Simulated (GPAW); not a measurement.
# 2H-TaOS monolayer: dipole along the normal against field, fitted and tested on a withheld row

System: 2H-TaOS monolayer, 1 S, 1 Ta and 1 O in the cell. Cell as run: a = 3.136, b = 3.136, c = 20.749 Å, angles 90.0, 90.0, 120.0°, 3 atoms. From the study “Screening of a field by 2H-TaOS monolayer”.

Method: GPAW, PAW setups; layer in a repeated cell with vacuum, relaxation of atoms and in-plane cell; induced dipole against applied field (GPAW 26.7.0). Settings shared by all rows: cutoff 500 eV. The relaxation of atoms and cell ran in a fully periodic cell without the dipole layer, so the atoms of this polar layer felt a small spurious field. The cell holds an odd number of electrons, so without spin polarisation it must come out metallic and without a moment, whatever its true state. The layer's cell and atoms come from the relaxation; spin-orbit coupling and temperature are left out.

The table, with one value held back:

| field (V/Å) | dipole along the normal (e·Å) |
| --- | --- |
| -0.2 | -0.0502 |
| -0.1 | -0.0302 |
| -0.05 | -0.0201 |
| 0 | -0.0103 |
| 0.05 | ? |
| 0.1 | 0.0099 |
| 0.2 | 0.0300 |
| 0.3 | 0.0500 |

Choose a law, fit it, and give the withheld dipole along the normal (field = 0.05 V/Å).

**Law.** In a weak field the induced dipole is proportional to the field, so the points should lie on a straight line whose intercept is the permanent dipole. In symbols, p = c0 + c1 F, with dipole along the normal in e·Å.

**Fit.** Least squares on 7 rows: the means are 0.0357143 for F and -0.00298571 for the value; the sums about the means are Sxx = 0.183571 and Sxy = 0.0368014. So c1 = Sxy/Sxx = 0.200475 and c0 = -0.00298571 − c1 × 0.0357143 = -0.010146.

| field (V/Å) | computed | fit | computed − fit |
| --- | --- | --- | --- |
| -0.2 | -0.0502 | -0.05024 | 0.00004 |
| -0.1 | -0.0302 | -0.03019 | -0.00001 |
| -0.05 | -0.0201 | -0.02017 | 0.00007 |
| 0 | -0.0103 | -0.01015 | -0.00015 |
| 0.1 | 0.0099 | 0.00990 | 0.00000 |
| 0.2 | 0.0300 | 0.02995 | 0.00005 |
| 0.3 | 0.0500 | 0.05000 | 0.00000 |

The slope, 0.2 e Å²/V, is the response of the cell; times 14.40 eV Å it is a polarisability volume α of 2.89 Å³. Over the cell's area of 8.519 Å², 4πα/A = 4.26 Å, which in a slab model is d (1 − 1/ε).

**Prediction.** At field = 0.05 V/Å the law predicts -0.00012 e·Å. The computed value is -0.0001 e·Å, within one unit of its last digit of the prediction. The row lies between fitted rows, so this is an interpolation. The miss is of the size of the rounding of the printed values.

Measured cost of this study's runs, whether or not they are used above (GPAW, whole script, PBE, TaSO, 3 atoms, k-mesh 12×12, cutoff 500 eV): 8 runs, 65 s to 4.5 min each, on 1 thread of Intel Xeon Platinum 8488C (Sapphire Rapids), shared host.

[Hosts, paths, dates, database ids (printed as entryN), source tags and the programs' standing remarks are cut or masked in the printed files.]
